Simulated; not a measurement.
**Electron–phonon scattering in ZnCd in the L10 ordering**

How good a conductor is ZnCd in the L10 ordering when only phonons scatter, and how much computing does the answer need?

Main program and level: unnamed code; DFT PBE, scalar-relativistic, plane waves, PAW.

The structure was built from a prototype and need not be the compound's stable phase.

## Step 1: The structure

The structure is tetragonal, space group P4/mmm (No. 123). The conventional cell has a = 2.962 Å, b = 2.962 Å, c = 4.188 Å, α = 90.00°, β = 90.00°, γ = 90.00°. Nearest to Cd lie 4 Cd at 2.96 Å and 8 Zn at 2.96 Å. Nearest to Zn lie 4 Zn at 2.96 Å and 8 Cd at 2.96 Å. Farther neighbours are not listed.

## Step 2: Relaxation

Lattice constant and positions set the bands and the force constants, so the cell is relaxed first.

Input file input.yaml:

```yaml
crystal:
  lattice:
    - [2.96163, 0.0, 0.0]
    - [0.0, 2.96163, 0.0]
    - [0.0, 0.0, 4.18842]
  atoms:
    - { symbol: Cd, position: [0.0, 0.0, 0.0] }
    - { symbol: Zn, position: [0.5, 0.5, 0.5] }
kpoints:
  mp_grid: { grid: [10, 10, 8] }
hamiltonian:
  xc: pbe
scf:
  occupations: { method: gaussian, width: 0.1 }
output:
  forces: true
  stress: true
  eigenvalues: true
  write_density: true
  write_potential: true
  elf: true
  volumetric_format: npy
relax:
  adjacent_minimum: "off"
  f_tol: 0.005
  max_steps: 80
  cell: { stress_tol: 0.05 }
```

On the command line:

```console
> dft run input.yaml --threads 4 --pin off --max-ram 8192MiB --backend cpu --events-out ev --progress --plain --runs-dir out
```

Numbers of over 12 decimals in the logs are rounded to 6 here.

Log:

```text
Engine: dft, aarch64-unknown-linux-gnu
Pseudopotentials: kind: paw
Pseudopotential: Cd, paw, valence charge 20, recommended cutoff 420 eV (normal), Cd.paw
Pseudopotential: Zn, paw, valence charge 12, recommended cutoff 420 eV (normal), Zn.paw
Functional definition: PBE
  parameter kappa = 0.804
  parameter beta = 0.066725
  exchange = pbe_x(kappa = kappa, mu = beta*pi^2/3)
  correlation = pbe_c(beta = beta)
Crystal: 2 atoms, lattice volume = 36.738 Å³
Basis set: ecut = 420 eV, 681 PW (Γ), exchange–correlation on 40×40×60 points (8 copies of the dense FFT grid, shifted against one another)
Bands: 20, of which v1, the nominal top of the filled ones, is band 16 counted from 1 (15 counted from 0)
Symmetry: 16 space group operations
Space group: P4/mmm (ITA 123), of the structure as read, at distance tolerance 3.3e-5 Å
k-points: 105 of 800
Non-local potential: Cd, projectors of the file, l = 0: 3, l = 1: 2, l = 2: 2, l = 3: 1
Non-local potential: Zn, projectors of the file, l = 0: 2, l = 1: 2, l = 2: 3, l = 3: 1
PAW form: soft (Blöchl's): semilocal exchange-correlation on the pseudo side does not see the compensation charge
PAW one-centre angular grid: Cd, 590 points (default); XC on 64 Gauss nodes
PAW one-centre angular grid: Zn, 590 points (default); XC on 64 Gauss nodes
Initial density: superposition of atomic densities (neutral atoms: chi_scale 0, normalization atom), corrected by the library's trained network
Initial wavefunctions: pseudopotential atomic-orbital guess
Functional: x = pbe(κ = 0.804, μ = 0.219515), c = pbe(β = 0.066725)
SCF iter   1: F=—  HF=-11573.299852 eV  |F-HF|=—  |Δ(HF+E_count)|=         —  Δρ=1.00e-3  dr2=3.57e-4  ethr=1.77e-3  ⟨swp⟩=5.4  Hψ=8820  notcnv=0
preconditioner: auto → Kerker (q_TF=auto, 2.666 Å⁻¹)  [metal: Δε(μ)=0.047 eV  Ē_g=12.837 eV  σ=0.100 eV  W_gap=0.25  n_scr=14 (ndim 8)  ℏωp=30.0 eV  f_vac=0.000  D(μ)=1.08/eV (n_scr^D=6)]
SCF iter   2: F=—  HF=-11573.300298 eV  |F-HF|=—  |Δ(HF+E_count)|=   4.46e-4  Δρ=5.31e-4  dr2=1.14e-4  ethr=1.12e-6  ⟨swp⟩=2.2  Hψ=4412  notcnv=0
SCF iter   3: F=—  HF=-11573.300311 eV  |F-HF|=—  |Δ(HF+E_count)|=   1.25e-5  Δρ=3.33e-4  dr2=6.60e-5  ethr=3.56e-7  ⟨swp⟩=2.0  Hψ=2631  notcnv=0
SCF iter   4: F=—  HF=-11573.300317 eV  |F-HF|=—  |Δ(HF+E_count)|=   6.53e-6  Δρ=9.23e-5  dr2=5.89e-6  ethr=2.06e-7  ⟨swp⟩=2.0  Hψ=2733  notcnv=0
SCF iter   5: F=—  HF=-11573.300316 eV  |F-HF|=—  |Δ(HF+E_count)|=   1.21e-6  Δρ=3.85e-5  dr2=9.41e-7  ethr=1.84e-8  ⟨swp⟩=2.1  Hψ=2751  notcnv=0
SCF iter   6: F=-11573.300316 eV  HF=-11573.300316 eV  |F-HF|=2.74e-9  |Δ(HF+E_count)|=   1.94e-7  Δρ=1.10e-5  dr2=4.12e-8  ethr=3.13e-10  ⟨swp⟩=6.3  Hψ=13644  notcnv=0
SCF 1 converged in 6 iterations: F = -11573.300316 eV  dr2 = 4.12e-8
  greatest PAW one-centre occupation: 1.000 electrons in one spin orbital (limit 2), on the Cd atom at site 0 (counted from 0), in its partial waves of l = 0
relax step   1: F+E_penalty+E_count = -11573.30031598 eV  Δ(F+E_penalty+E_count) = +0.000e0 eV  max|allowed force component| = 1.923e-30 eV/Å  Δτ_max = 0.0000 Å  P = +2.585 GPa  Ω = 36.738 Å³  (6 SCF iters, dr2 threshold 1.00e-7 eV, accepted)
Crystal: 2 atoms, lattice volume = 38.765 Å³
Basis set: ecut = 420 eV, 727 PW (Γ), exchange–correlation on 40×40×60 points (8 copies of the dense FFT grid, shifted against one another)
Initial density: handed on by an earlier stage of this run
Initial wavefunctions: those handed on with the density
iter 1 solved again at ethr=1.29e-5 eV; its pass at ethr=3.10e-3 eV (dr2=4.11e-3 eV) is discarded
SCF iter   1: F=—  HF=-11573.313525 eV  |F-HF|=—  |Δ(HF+E_count)|=         —  Δρ=3.47e-3  dr2=4.59e-3  ethr=1.29e-5  ⟨swp⟩=2.0  Hψ=12838  notcnv=0
preconditioner: auto → Kerker (q_TF=auto, 2.642 Å⁻¹)  [metal: Δε(μ)=0.022 eV  Ē_g=12.551 eV  σ=0.100 eV  W_gap=0.12  n_scr=14 (ndim 8)  ℏωp=29.2 eV  f_vac=0.000  D(μ)=1.03/eV (n_scr^D=6)]
SCF iter   2: F=—  HF=-11573.312364 eV  |F-HF|=—  |Δ(HF+E_count)|=   1.16e-3  Δρ=1.23e-3  dr2=9.12e-4  ethr=1.29e-5  ⟨swp⟩=2.2  Hψ=3255  notcnv=0
SCF iter   3: F=—  HF=-11573.312096 eV  |F-HF|=—  |Δ(HF+E_count)|=   2.68e-4  Δρ=9.58e-4  dr2=3.65e-4  ethr=2.85e-6  ⟨swp⟩=2.2  Hψ=3190  notcnv=0
SCF iter   4: F=—  HF=-11573.311991 eV  |F-HF|=—  |Δ(HF+E_count)|=   1.05e-4  Δρ=3.81e-4  dr2=4.71e-5  ethr=1.14e-6  ⟨swp⟩=2.0  Hψ=2748  notcnv=0
SCF iter   5: F=—  HF=-11573.312002 eV  |F-HF|=—  |Δ(HF+E_count)|=   1.10e-5  Δρ=1.38e-4  dr2=5.53e-6  ethr=1.47e-7  ⟨swp⟩=2.3  Hψ=3196  notcnv=0
SCF iter   6: F=—  HF=-11573.312002 eV  |F-HF|=—  |Δ(HF+E_count)|=   4.33e-7  Δρ=2.13e-5  dr2=3.46e-7  ethr=1.73e-8  ⟨swp⟩=2.0  Hψ=2600  notcnv=0
SCF iter   7: F=-11573.312002 eV  HF=-11573.312002 eV  |F-HF|=1.58e-8  |Δ(HF+E_count)|=   3.72e-8  Δρ=8.19e-6  dr2=3.62e-8  ethr=6.25e-10  ⟨swp⟩=9.2  Hψ=15133  notcnv=0
SCF 2 converged in 7 iterations: F = -11573.312002 eV  dr2 = 3.62e-8
relax step   2: F+E_penalty+E_count = -11573.31200170 eV  Δ(F+E_penalty+E_count) = -1.169e-2 eV  max|allowed force component| = 9.614e-30 eV/Å  Δτ_max = 0.0000 Å  P = -0.439 GPa  Ω = 38.765 Å³  energy of the carried Pulay correction = -9.720e-4 eV  (7 SCF iters, dr2 threshold 2.00e-7 eV, accepted)
Crystal: 2 atoms, lattice volume = 38.456 Å³
iter 1 solved again at ethr=1.72e-7 eV; its pass at ethr=3.10e-3 eV (dr2=5.51e-5 eV) is discarded
SCF iter   1: F=—  HF=-11573.312641 eV  |F-HF|=—  |Δ(HF+E_count)|=         —  Δρ=4.95e-4  dr2=9.38e-5  ethr=1.72e-7  ⟨swp⟩=3.5  Hψ=12484  notcnv=0
preconditioner: auto → Kerker (q_TF=auto, 2.646 Å⁻¹)  [metal: Δε(μ)=0.011 eV  Ē_g=12.544 eV  σ=0.100 eV  W_gap=0.06  n_scr=14 (ndim 8)  ℏωp=29.3 eV  f_vac=0.000  D(μ)=1.02/eV (n_scr^D=6)]
SCF iter   2: F=—  HF=-11573.312632 eV  |F-HF|=—  |Δ(HF+E_count)|=   8.59e-6  Δρ=1.78e-4  dr2=1.85e-5  ethr=1.72e-7  ⟨swp⟩=2.0  Hψ=3182  notcnv=0
SCF iter   3: F=—  HF=-11573.312627 eV  |F-HF|=—  |Δ(HF+E_count)|=   5.27e-6  Δρ=1.38e-4  dr2=7.49e-6  ethr=5.77e-8  ⟨swp⟩=2.2  Hψ=2972  notcnv=0
SCF iter   4: F=—  HF=-11573.312625 eV  |F-HF|=—  |Δ(HF+E_count)|=   2.15e-6  Δρ=5.47e-5  dr2=9.14e-7  ethr=2.34e-8  ⟨swp⟩=2.1  Hψ=2863  notcnv=0
SCF iter   5: F=-11573.312625 eV  HF=-11573.312625 eV  |F-HF|=3.41e-8  |Δ(HF+E_count)|=   6.83e-8  Δρ=1.96e-5  dr2=1.04e-7  ethr=6.25e-10  ⟨swp⟩=9.1  Hψ=15213  notcnv=0
SCF 3 converged in 5 iterations: F = -11573.312625 eV  dr2 = 1.04e-7
relax step   3: F+E_penalty+E_count = -11573.31262487 eV  Δ(F+E_penalty+E_count) = -6.232e-4 eV  max|allowed force component| = 2.519e-29 eV/Å  Δτ_max = 0.0000 Å  P = -0.051 GPa  Ω = 38.456 Å³  energy of the carried Pulay correction = -8.277e-4 eV  (5 SCF iters, dr2 threshold 2.00e-7 eV, accepted)
[...]
relax step   4: F+E_penalty+E_count = -11573.31264959 eV  Δ(F+E_penalty+E_count) = -2.472e-5 eV  max|allowed force component| = 1.933e-29 eV/Å  Δτ_max = 0.0000 Å  P = -0.003 GPa  Ω = 38.418 Å³  energy of the carried Pulay correction = -8.097e-4 eV  (5 SCF iters, dr2 threshold 7.90e-9 eV, accepted)
Basis set: ecut = 420 eV, 727 PW (Γ), exchange–correlation on 48×48×60 points (8 copies of the dense FFT grid, shifted against one another)
Initial wavefunctions: pseudopotential atomic-orbital guess (no wavefunctions were taken with the density)
iter 1 solved again at ethr=1.55e-8 eV; its pass at ethr=3.10e-3 eV (dr2=4.94e-6 eV) is discarded
SCF iter   1: F=—  HF=-11573.313029 eV  |F-HF|=—  |Δ(HF+E_count)|=         —  Δρ=4.58e-4  dr2=2.48e-6  ethr=1.55e-8  ⟨swp⟩=3.2  Hψ=15139  notcnv=0
preconditioner: auto → Kerker (q_TF=auto, 2.646 Å⁻¹)  [metal: Δε(μ)=0.011 eV  Ē_g=12.557 eV  σ=0.100 eV  W_gap=0.06  n_scr=14 (ndim 8)  ℏωp=29.3 eV  f_vac=0.000  D(μ)=1.02/eV (n_scr^D=6)]
SCF iter   2: F=—  HF=-11573.313324 eV  |F-HF|=—  |Δ(HF+E_count)|=   2.95e-4  Δρ=2.48e-4  dr2=2.15e-6  ethr=7.76e-9  ⟨swp⟩=2.5  Hψ=3438  notcnv=0
SCF iter   3: F=—  HF=-11573.313406 eV  |F-HF|=—  |Δ(HF+E_count)|=   8.19e-5  Δρ=9.41e-5  dr2=1.61e-7  ethr=6.73e-9  ⟨swp⟩=2.0  Hψ=2657  notcnv=0
SCF iter   4: F=—  HF=-11573.313421 eV  |F-HF|=—  |Δ(HF+E_count)|=   1.54e-5  Δρ=6.98e-6  dr2=1.33e-8  ethr=5.03e-10  ⟨swp⟩=2.0  Hψ=3051  notcnv=0
SCF iter   5: F=—  HF=-11573.313421 eV  |F-HF|=—  |Δ(HF+E_count)|=   2.88e-8  Δρ=2.49e-6  dr2=1.04e-9  ethr=4.16e-11  ⟨swp⟩=2.1  Hψ=2907  notcnv=0
SCF iter   6: F=—  HF=-11573.313421 eV  |F-HF|=—  |Δ(HF+E_count)|=  2.33e-10  Δρ=1.40e-6  dr2=1.47e-10  ethr=3.26e-12  ⟨swp⟩=2.0  Hψ=2894  notcnv=0
SCF iter   7: F=-11573.313421 eV  HF=-11573.313421 eV  |F-HF|=1.09e-11  |Δ(HF+E_count)|=   2.68e-9  Δρ=1.45e-7  dr2=1.89e-11  ethr=1.00e-12  ⟨swp⟩=4.1  Hψ=9241  notcnv=0
SCF 5 converged in 7 iterations: F = -11573.313421 eV  dr2 = 1.89e-11
relax step   5: F+E_penalty+E_count = -11573.31342124 eV  Δ(F+E_penalty+E_count) = -7.717e-4 eV  max|allowed force component| = 3.984e-29 eV/Å  Δτ_max = 0.0000 Å  P = -0.012 GPa  Ω = 38.418 Å³  stress off target by 2.16e-2 GPa  SCF on the basis re-selected at this cell (its energy is not comparable with the rows above)  (7 SCF iters)
basis re-selected at this cell: Δ(F+E_penalty+E_count) = -7.717e-4 eV, ΔP = -0.009 GPa vs the last step (what re-selecting the basis moved, of the pressure what is left beyond the Pulay correction that the steps carried, after the strain that the cell walked since its last selection, with what the two solves' SCF thresholds leave and, on support functions, any second-order correction that the steps lacked; it is no measure of the basis error at this ecutwfc). The dense FFT grid was sized anew with the basis: this SCF ran on 24×24×30 points, the steps before it on 20×20×30, so part of this shift can come from that change (see relax.cell in the input reference). [rest of the remark cut]
SCF converged after 7 iterations
Free energy (F): -11573.313421 eV
Harris-Foulkes:  -11573.313421 eV  (|F-HF|=1.09e-11)
Internal energy: -11573.308332 eV  (E = F + TS)
E sigma→0 (E₀):  -11573.310876 eV
Entropy (-TS):   -0.005090 eV (-2.545 meV/atom)
Fermi energy:    12.376630 eV
--- Per-component energies (eV) ---
  E_band       = -368.800044
  E_kinetic    = 635.082100
  E_local      = -4621.536362  (includes V_loc(G=0)·N_el)
  E_nonlocal   = 643.830113
  E_hartree    = 2089.824244
  E_xc         = -314.201869
  E_vxc        = -273.907963  (∫ρ·V_xc dr)
  E_paw        = -5907.931816  (= ΣΔE_a)
  E_vpaw       = -931.916103  (= ΣTr[D̂ρ^β])
  E_aug_tail   = -0.000350  (compensation charges beyond the density's cutoff)
  E_ewald      = -4098.374392
  E_smearing   = -0.005090  (= −TS)
  E_closure    = 0.000000  (closes the sum)
  Σ components = -11573.313421   (vs F -11573.313421, Δ=0.00e0)
--- Forces (eV/Å), atoms counted from 1 ---
  atom   1  Cd    -0.00000000    -0.00000000     0.00000000
  atom   2  Zn     0.00000000     0.00000000     0.00000000
  max |Σ_I F_I| component: 7.18e-29 eV/Å
--- Stress (GPa, compression-positive) ---
       -0.006720       0.000000       0.000000
        0.000000      -0.006720       0.000000
        0.000000       0.000000      -0.021612
  P = ⅓ Tr σ = -0.0117 GPa (-0.117 kbar)
--- Band table (eV; the first three rows and the last of 105) ---
  k-point 0: bands = [... 12 lower, 5.3865, 5.3865, 5.4144, 11.6774, 13.9134, 19.5268, 19.5268, 23.5154]
  k-point 1: bands = [... 12 lower, 5.3692, 5.3692, 5.4120, 10.3898, 15.4444, 19.7163, 19.7163, 23.5337]
  k-point 2: bands = [... 12 lower, 5.3273, 5.3273, 5.4062, 8.6277, 17.9351, 20.2721, 20.2721, 23.5819]
  k-point 104: bands = [... 12 lower, 5.3102, 5.5480, 13.6634, 14.5274, 14.5274, 14.5983, 14.5983, 15.6789]
--- Relaxed structure (4 steps of the walk, 4 accepted, 1 SCFs on fresh bases) ---
  F+E_penalty+E_count = -11573.31342124 eV   max|allowed force component| = 3.984e-29 eV/Å   (the final SCF, on the basis selected at the relaxed cell)
  cell:  # Å, volume = 38.4182 Å³
    - [3.012559, 0, 0.0]
    - [0, 3.012559, 0.0]
    - [0.0, 0.0, 4.233174]
  atoms:
    - { symbol: Cd, position: [0, 0, 0.0] }
    - { symbol: Zn, position: [0.500000, 0.500000, 0.500000] }
```

Run time: 5.9 s. Hardware: 4 threads of Arm Neoverse V2, shared host; peak memory 0.4 GiB; 22 s of CPU time.

Step by step:

```
step  energy less that of the first step (eV)  largest force component (eV/Å)  pressure (GPa)  volume (Å³)
   1                                   0.0000                          0.0000            2.58        36.74
   2                                  -0.0117                          0.0000           -0.44        38.76
   3                                  -0.0123                          0.0000           -0.05        38.46
   4                                  -0.0123                          0.0000            0.00        38.42
  5*                                  -0.0131                          0.0000           -0.01        38.42
```

Relaxation steps marked * repeat the geometry before them on a plane-wave basis chosen anew for their cell, so energy and pressure can jump there.

Forces are held to the 16 operations that the run works with; a distortion that breaks them can't arise in this run.

```
conventional cell, symmetrised  before  after  change
                         a (Å)   2.962  3.013  +1.7 %
                         b (Å)   2.962  3.013  +1.7 %
                         c (Å)   4.188  4.233  +1.1 %
              volume (Å³/atom)   18.37  19.21  +4.6 %
```

Final coordinates:

```xyz
2
Lattice="3.0126 0.0000 0.0000 0.0000 3.0126 0.0000 0.0000 0.0000 4.2332" Properties=species:S:1:pos:R:3 pbc="T T T"
Cd    0.0000    0.0000    0.0000
Zn    1.5063    1.5063    2.1166
```

This step gave:

```yaml
pressure: -0.01168 GPa
volume_per_atom: 19.21 Å³
metallic_on_mesh: yes
gap_on_the_k_mesh: 0 eV
```

Valence density in the ac plane at fractional y = 0.500, with atoms of Zn within 0.2 Å of it. It is the smooth field of the valence electrons, not physical close to the nuclei.

Values in e/Å³, 19 rows by 16 columns, each cell a mean:
```
 0  0  0  0  0  0  0  0  0  0  0  0  0  0  0  0
 0  0  0  0  0  0  0  0  0  0  0  0  0  0  0  0
 0  0  0  0  0  0  0  0  0  0  0  0  0  0  0  0
 0  0  0  0  0  0  0  0  0  0  0  0  0  0  0  0
 0  0  0  0  0  0  0  0  0  0  0  0  0  0  0  0
 0  0  0  0  0  0  0  1  1  1  0  0  0  0  0  0
 0  0  0  0  0  1  1  2  3  2  1  1  0  0  0  0
 0  0  0  0  1  1  4 10 14 10  4  1  1  0  0  0
 0  0  0  0  1  2  8 25 36 25  8  2  1  0  0  0
 0  0  0  0  1  2  9 26 38 26  9  2  1  0  0  0
 0  0  0  0  1  2  5 12 17 12  5  2  1  0  0  0
 0  0  0  0  0  1  2  3  4  3  2  1  0  0  0  0
 0  0  0  0  0  0  1  1  1  1  1  0  0  0  0  0
 0  0  0  0  0  0  0  0  0  0  0  0  0  0  0  0
 0  0  0  0  0  0  0  0  0  0  0  0  0  0  0  0
 0  0  0  0  0  0  0  0  0  0  0  0  0  0  0  0
 0  0  0  0  0  0  0  0  0  0  0  0  0  0  0  0
 0  0  0  0  0  0  0  0  0  0  0  0  0  0  0  0
 0  0  0  0  0  0  0  0  0  0  0  0  0  0  0  0
```
Columns run along a (3.0 Å), rows up along c (4.2 Å). Atoms in or near the plane, at fractional coordinates: Zn at (0.50, 0.50).

ELF in the ac plane at fractional y = 0.500, with atoms of Zn within 0.2 Å of it. It is the smooth field of the valence electrons, not physical close to the nuclei.

Ten even steps from '0' (0.00) to '9' (0.32):
```
6666665444566666
6666666555666666
7777777666777777
8888887777788888
9999876666678999
9998766666667899
9997666555666799
9976654222456679
9876641000146678
9866520000025668
9866510000015668
9866520000025668
9876641000146678
9976654222456679
9997666555666799
9998766666667899
9999876666678999
8888887777788888
7777777666777777
6666666555666666
6666665444566666
6666655444556666
```
Columns run along a (3.0 Å), rows up along c (4.2 Å). Atoms in or near the plane, at fractional coordinates: Zn at (0.50, 0.50).

Electrostatic potential energy in the ac plane at fractional y = 0.500, with atoms of Zn within 0.2 Å of it. With pseudopotentials it is smooth inside the atoms' cores, unlike the true potential.

Values in eV, 19 rows by 16 columns, each cell a mean:
```
 12  12  13  13  14  14  15  15  15  15  15  14  14  13  13  12
 13  13  13  13  14  14  15  15  15  15  15  14  14  13  13  13
 13  13  14  14  14  14  14  14  14  14  14  14  14  14  14  13
 14  14  14  14  13  13  12  12  12  12  12  13  13  14  14  14
 14  14  14  13  12  11   9   7   6   7   9  11  12  13  14  14
 14  14  13  12  10   5  -2  -6  -8  -6  -2   5  10  12  13  14
 14  14  12  10   3  -8 -16 -20 -21 -20 -16  -8   3  10  12  14
 14  13  11   7  -6 -17 -24 -28 -30 -28 -24 -17  -6   7  11  13
 14  12  11   4 -11 -20 -29 -30 -30 -30 -29 -20 -11   4  11  12
 14  12  11   3 -11 -21 -29 -30 -30 -30 -29 -21 -11   3  11  12
 14  13  11   6  -7 -17 -24 -28 -30 -28 -24 -17  -7   6  11  13
 14  14  12  10   1 -10 -17 -21 -23 -21 -17 -10   1  10  12  14
 14  14  13  12   9   3  -5  -9 -11  -9  -5   3   9  12  13  14
 14  14  14  13  12  11   9   6   5   6   9  11  12  13  14  14
 14  14  14  14  13  13  12  12  12  12  12  13  13  14  14  14
 13  13  14  14  14  14  14  14  14  14  14  14  14  14  14  13
 13  13  13  13  14  14  14  15  15  15  14  14  14  13  13  13
 12  12  13  13  14  14  15  15  15  15  15  14  14  13  13  12
 12  12  12  13  14  14  15  15  15  15  15  14  14  13  12  12
```
Columns run along a (3.0 Å; values clipped at the 3rd and 97th percentile), rows up along c (4.2 Å). Atoms in or near the plane, at fractional coordinates: Zn at (0.50, 0.50).

The largest force is now zero by symmetry and the largest stress component 0.022 GPa.

(Part 1 of 5 ends here.)

[Logs are printed without paths, hosts, clocks, repeated set-up lines and the standing remarks that a program may print on its own settings, such as how far it seeks lower states.]

[Hosts, paths, dates, database ids (printed as entryN), source tags and the programs' standing remarks are cut or masked in the printed files.]
